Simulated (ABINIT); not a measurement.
## CsPbCl3 (R32): G0W0 with ABINIT, start to end

Aim: the G0W0 gap of CsPbCl3 (R32) on PBEsol with spin-orbit coupling, step by step.

Method: PBEsol and many-body steps on it, plane waves, in ABINIT 10.8.3.

### 1. Set-up

The structure is trigonal, space group R32 (No. 155). Conventional cell: a = 8.006 Å, b = 8.006 Å, c = 9.887 Å, α = 90.00°, β = 90.00°, γ = 120.00°. Nearest to Cs lie 12 Cl at 3.85 to 4.15 Å. Nearest to Pb lie 6 Cl at 2.84 Å. Nearest to Cl lie 2 Pb at 2.84 Å and 4 Cs at 3.85 to 4.15 Å. Farther neighbours and most contacts between anions are not listed.

Structure file:

```cif
data_structure
_symmetry_space_group_name_H-M 'R32:H'
_symmetry_Int_Tables_number 155
_cell_length_a 8.0063
_cell_length_b 8.0063
_cell_length_c 9.8867
_cell_angle_alpha 90.000
_cell_angle_beta 90.000
_cell_angle_gamma 120.000
_cell_volume 548.84
loop_
_atom_site_label
_atom_site_type_symbol
_atom_site_symmetry_multiplicity
_atom_site_Wyckoff_symbol
_atom_site_fract_x
_atom_site_fract_y
_atom_site_fract_z
_atom_site_occupancy
Cs1 Cs 3 b 0.33333 0.66667 0.16667 1
Pb1 Pb 3 a 0.00000 0.00000 0.00000 1
Cl1 Cl 9 e 0.33333 0.18527 0.16667 1
```

The cell and positions are those that the Materials Project relaxed with its own functionals (PBE, PBE+U or r2SCAN), kept fixed.

### 2. Ground state

This step: ABINIT 10.8.3; DFT, PBEsol with spin-orbit coupling, plane waves, norm-conserving pseudopotentials.

The ground-state density comes first.

run.abi reads:

```
acell 3*1.0 Angstrom
rprim 
  4.003155115600 2.311222683600 3.295555457400
  -4.003155115600 2.311222683600 3.295555457400
  0.000000000000 -4.622445367199 3.295555457400
ntypat 3
znucl 55 82 17
natom 5
typat 1 2 3 3 3
xred 
  0.500000000000 0.500000000000 0.500000000000
  0.000000000000 -0.000000000000 0.000000000000
  0.500000000000 0.018600300000 0.981399700000
  0.018600300000 0.981399700000 0.500000000000
  0.981399700000 0.500000000000 0.018600300000
pp_dirpath "pseudos"
pseudos "Cs.upf, Pb.upf, Cl.upf"
ecut 32
nspinor 2
ngkpt 4 4 4
nshiftk 1
shiftk 0 0 0
kptopt 1
chksymbreak 0
nband 64
occopt 1
tolvrs 1e-10
nstep 60
prtwf 0
optforces 0
optstress 0
indata_prefix "in"
outdata_prefix "out"
tmpdata_prefix "tmp"
```

Started as:

```sh
$ OMP_NUM_THREADS=1 mpirun -n 4 abinit run.abi > log
```

Numbers of over 12 decimals in the logs are rounded to 6 here.

Log:

```text
.Version 10.8.3 of ABINIT. v10.8.2 released Aug 2026.

 Symmetries : space group R3 2 (#155); Bravais hR (rhombohedral)
================================================================================
 Values of the parameters that define the memory need of the present run
     intxc =       0    ionmov =       0      iscf =       7    lmnmax =      24
     lnmax =      24     mgfft =      60  mpssoang =       7    mqgrid =    3001
     natom =       5  nloc_mem =       1    nspden =       1   nspinor =       2
    nsppol =       1      nsym =       6    n1xccc =    2501    ntypat =       3
    occopt =       1   xclevel =       2
-    mband =          64        mffmem =           1         mkmem =           4
       mpw =       10731          nfft =      216000          nkpt =          13
================================================================================
  Rough estimation (10% accuracy) of disk space for files :
================================================================================

--------------------------------------------------------------------------------
------------- Echo of variables that govern the present computation ------------
--------------------------------------------------------------------------------
 -outvars: echo values of preprocessed input variables --------
            acell      1.8897261259E+00  1.8897261259E+00  1.8897261259E+00 Bohr

      chksymbreak           0
             ecut      3.20000000E+01 Hartree
-          fftalg         312

              ixc     -116133
              kpt      0.00000000E+00  0.00000000E+00  0.00000000E+00
                       2.50000000E-01  0.00000000E+00  0.00000000E+00
                       5.00000000E-01  0.00000000E+00  0.00000000E+00
                       2.50000000E-01  2.50000000E-01  0.00000000E+00
                       5.00000000E-01  2.50000000E-01  0.00000000E+00
                      -2.50000000E-01  2.50000000E-01  0.00000000E+00
                       5.00000000E-01  5.00000000E-01  0.00000000E+00
                       2.50000000E-01  2.50000000E-01  2.50000000E-01
                       5.00000000E-01  2.50000000E-01  2.50000000E-01
                      -2.50000000E-01  2.50000000E-01  2.50000000E-01
                       5.00000000E-01  5.00000000E-01  2.50000000E-01
[...]
kptrlatt        4    0    0      0    4    0      0    0    4
          kptrlen      4.29114734E+01
P           mkmem           4
            natom           5
            nband          64
            ngfft          60      60      60
             nkpt          13
          nspinor           2
            nstep          60
             nsym           6
           ntypat           3
              occ      1.000000  1.000000  1.000000  1.000000  1.000000  1.000000
                       1.000000  1.000000  1.000000  1.000000  1.000000  1.000000
                       1.000000  1.000000  1.000000  1.000000  1.000000  1.000000
                       1.000000  1.000000  1.000000  1.000000  1.000000  1.000000
                       1.000000  1.000000  1.000000  1.000000  1.000000  1.000000
                       1.000000  1.000000  1.000000  1.000000  1.000000  1.000000
                       1.000000  1.000000  1.000000  1.000000  1.000000  1.000000
                       1.000000  1.000000  1.000000  1.000000  1.000000  1.000000
                       1.000000  1.000000  1.000000  1.000000  0.000000  0.000000
                       0.000000  0.000000  0.000000  0.000000  0.000000  0.000000
                       0.000000  0.000000  0.000000  0.000000
        optforces           0
        optstress           0
            prtwf           0
            rprim      4.0031551156E+00  2.3112226836E+00  3.2955554574E+00
[...]
spgroup         155

           tolvrs      1.00000000E-10

             xred      5.0000000000E-01  5.0000000000E-01  5.0000000000E-01
[...]
znucl       55.00000   82.00000   17.00000

================================================================================

 chkinp: Checking input parameters for consistency.

================================================================================
== DATASET  1 ==================================================================
-   mpi_nproc: 4, omp_nthreads: 1 (-1 if OMP is not activated)

--- !DatasetInfo
iteration_state: {dtset: 1, }
dimensions: {natom: 5, nkpt: 13, mband: 64, nsppol: 1, nspinor: 2, nspden: 1, mpw: 10731, }
cutoff_energies: {ecut:  32.0, pawecutdg:  -1.0, }
electrons: {nelect:   5.20000000E+01, charge:   0.00000000E+00, occopt:   1.00000000E+00, tsmear:   1.00000000E-02, }

 Real(R)+Recip(G) space primitive vectors, cartesian coordinates (Bohr,Bohr^-1):
 R(1)=  7.5648668  4.3675779  6.2276972  G(1)=  0.0660950  0.0381600  0.0535243
 R(2)= -7.5648668  4.3675779  6.2276972  G(2)= -0.0660950  0.0381600  0.0535243
 R(3)=  0.0000000 -8.7351558  6.2276972  G(3)=  0.0000000 -0.0763200  0.0535243
 Unit cell volume ucvol=  1.2345841E+03 bohr^3
 Angles (23,13,12)=  8.96849909E+01  8.96849909E+01  8.96849909E+01 degrees

 getcut: wavevector=  0.0000  0.0000  0.0000  ngfft=  60  60  60
         ecut(hartree)=     32.000   => boxcut(ratio)=   2.19640

--- Pseudopotential description ------------------------------------------------
[...]
- Cl Generated using ONCVPSP code by D. R. Hamann
- 17.00000   7.00000  180509                  znucl, zion, pspdat
12 -116133 2 -1 1028                          pspcod,pspxc,lmax,lloc,mmax
     nproj     2     3     2     0
     spin-orbit psp
        nprojso     3     4     0
  pspatm : epsatm=    8.95913554
         --- l  ekb(1:nproj) -->
[...]
1    3.872198    1.116595    0.000463
[...]
spin-orbit 1    0.132620   -0.035144    0.012922
  spin-orbit 2    0.001679    0.000424   -0.000140   -0.000029
 pspatm: atomic psp has been read  and splines computed

   3.96525090E+03                                ecore*ucvol(ha*bohr**3)
--------------------------------------------------------------------------------

_setup2: Arith. and geom. avg. npw (full set) are   10674.984   10674.972

================================================================================

--- !BeginCycle
iteration_state: {dtset: 1, }
solver: {iscf: 7, nstep: 60, nline: 4, wfoptalg: 0, }
tolerances: {tolvrs: 1.00E-10, }

     iter   Etot(hartree)      deltaE(h)  residm     vres2
 ETOT  1  -281.97083177476    -2.820E+02 1.938E-01 3.958E+02
 ETOT  2  -282.61032142773    -6.395E-01 1.751E-02 5.239E+01
 ETOT  3  -282.61848366017    -8.162E-03 1.914E-03 9.435E+00
 ETOT  4  -282.61872360997    -2.399E-04 1.826E-03 1.246E+00
 ETOT  5  -282.61876035510    -3.675E-05 6.793E-04 1.681E-01
 ETOT  6  -282.61876394304    -3.588E-06 5.676E-04 1.562E-02
 ETOT  7  -282.61876425858    -3.155E-07 3.444E-04 2.667E-03
 ETOT  8  -282.61876434997    -9.139E-08 2.049E-04 4.878E-04
 ETOT  9  -282.61876437055    -2.058E-08 9.254E-05 2.877E-05
 ETOT 10  -282.61876437209    -1.548E-09 8.168E-05 2.558E-07
 ETOT 11  -282.61876437211    -1.626E-11 3.176E-05 4.000E-08
 ETOT 12  -282.61876437210     6.196E-12 3.221E-05 3.588E-09
 ETOT 13  -282.61876437211    -8.242E-12 3.601E-05 2.541E-10
 ETOT 14  -282.61876437212    -3.467E-12 2.991E-05 1.897E-11

 At SCF step   14       vres2   =  1.90E-11 < tolvrs=  1.00E-10 =>converged.

--- !ResultsGS
iteration_state: {dtset: 1, }
comment   : Summary of ground state results
lattice_vectors:
- [  7.5648668,   4.3675779,   6.2276972, ]
- [ -7.5648668,   4.3675779,   6.2276972, ]
- [  0.0000000,  -8.7351558,   6.2276972, ]
lattice_lengths: [  10.72787,   10.72787,   10.72787, ]
lattice_angles: [ 89.685,  89.685,  89.685, ] # degrees, (23, 13, 12)
lattice_volume:   1.2345841E+03
convergence: {deltae: -3.467E-12, res2:  1.897E-11, residm:  2.991E-05, diffor:  0.000E+00, }
etotal    :  -2.82618764E+02
entropy   :   0.00000000E+00
fermie    :   8.00989370E-02
cartesian_stress_tensor: null
pressure_GPa: null
xred      :
- [  5.0000E-01,   5.0000E-01,   5.0000E-01, Cs]
- [  0.0000E+00,   0.0000E+00,   0.0000E+00, Pb]
- [  5.0000E-01,   1.8600E-02,   9.8140E-01, Cl]
- [  1.8600E-02,   9.8140E-01,   5.0000E-01, Cl]
- [  9.8140E-01,   5.0000E-01,   1.8600E-02, Cl]
cartesian_forces: null
force_length_stats: {min: null, max: null, mean: null, }

 Integrated electronic density in atomic spheres:
 ------------------------------------------------
 Atom  Sphere_radius  Integrated_density
[...]
================================================================================

 ----iterations are completed or convergence reached----

 Mean square residual over all n,k,spin=   98.358E-09; max=  29.915E-06
 reduced coordinates (array xred) for    5 atoms
       0.500000000000      0.500000000000      0.500000000000
       0.000000000000      0.000000000000      0.000000000000
       0.500000000000      0.018600300000      0.981399700000
       0.018600300000      0.981399700000      0.500000000000
       0.981399700000      0.500000000000      0.018600300000
 rms dE/dt=  0.0000E+00; max dE/dt=  0.0000E+00; dE/dt below (all hartree)
    1       0.000000000000      0.000000000000      0.000000000000
    2       0.000000000000      0.000000000000      0.000000000000
    3       0.000000000000      0.000000000000      0.000000000000
    4       0.000000000000      0.000000000000      0.000000000000
    5       0.000000000000      0.000000000000      0.000000000000

 cartesian coordinates (angstrom) at end:
    1      0.000000     5e-13     4.943333
    2      0.000000     0.000000     0.000000
    3      1.927118    -3.337866     4.943333
    4     -3.854235     5e-13     4.943333
    5      1.927118     3.337866     4.943333
 length scales=  1.889726125908  1.889726125908  1.889726125908 bohr
              =  1.000000000000  1.000000000000  1.000000000000 angstroms
 prteigrs : about to open file out_EIG
 Fermi (or HOMO) energy (hartree) =   0.08010   Average Vxc (hartree)=  -0.29349
 Eigenvalues (hartree) for nkpt=  13  k points:
 kpt#   1, nband= 64, wtk=  0.01563, kpt=  0.0000  0.0000  0.0000 (reduced coord)
  -5.02168   -5.02168   -3.49547   -3.49547   -2.67147   -2.67147   -2.67143   -2.67143
  -0.69500   -0.69500   -0.57628   -0.57628   -0.57624   -0.57624   -0.48863   -0.48863
  -0.48855   -0.48855   -0.47982   -0.47982   -0.46260   -0.46260   -0.43127   -0.43127
  -0.43120   -0.43120   -0.25134   -0.25134   -0.19154   -0.19154   -0.19142   -0.19142
  -0.15880   -0.15880   -0.08845   -0.08845   -0.07481   -0.07481   -0.07447   -0.07447
  -0.00641   -0.00641   -0.00598   -0.00598   -0.00560   -0.00560   -0.00387   -0.00387
  -0.00037   -0.00037    0.00002    0.00002    0.20665    0.20665    0.24245    0.24245
   0.24552    0.24552    0.25227    0.25227    0.27687    0.27693    0.27872    0.27991
 prteigrs : prtvol=0 or 1, do not print more k-points.

--- !EnergyTerms
iteration_state     : {dtset: 1, }
comment             : Components of total free energy in Hartree
kinetic             :  8.08103268156998E+01
hartree             :  1.01268825108654E+02
xc                  : -5.39562802683455E+01
Ewald energy        : -1.31445434980698E+02
psp_core            :  3.21181103456618E+00
local_psp           : -3.05939053505918E+02
non_local_psp       :  2.34310414239265E+01
total_energy        : -2.82618764372115E+02
total_energy_eV     : -7.69044835769152E+03
band_energy         : -3.89653030698950E+01

== END DATASET(S) ==============================================================
================================================================================

 -outvars: echo values of variables after computation  --------
           etotal     -2.8261876437E+02
            nband          64
             nkpt          13
          spgroup         155
 [... the other variables as echoed above ...]

 Calculation completed.
```

Run time: 11 min. Hardware: 4 MPI ranks of Arm Neoverse V1, shared host; peak memory 0.8 GiB.

This step gave:

```
total energy               : -7690.4484 eV
gap                        : 0.8212 eV
k of the valence top       : 0.5, 0.5, 0.5
k of the conduction bottom : 0.5, 0.5, 0.5
least direct gap           : 0.8212 eV
```

The gap is direct, at (0.500, 0.500, 0.500).

(Continued in part 2 of 3.)

[Paths, hosts, dates, memory and timing lines, banners, echoed tables and standing remarks are left out of the program output.]

[Logs are printed without paths, hosts, clocks, repeated set-up lines and the standing remarks that a program may print on its own settings, such as how far it seeks lower states.]

[Runs of the session that timed out or met a known fault of the program may be left out.]

[Hosts, paths, dates, database ids (printed as entryN), source tags and the programs' standing remarks are cut or masked in the printed files.]

[G0W0 gaps are taken among the corrected bands and points alone; a level outside them can change the order at an edge.]

[Where the unnamed code stands beside ABINIT at settings called matched, ABINIT's density can come from a denser mesh and the files from another edition; pairs whose starting gaps differed by over 0.03 eV were left out, so agreement reads better than it is.]
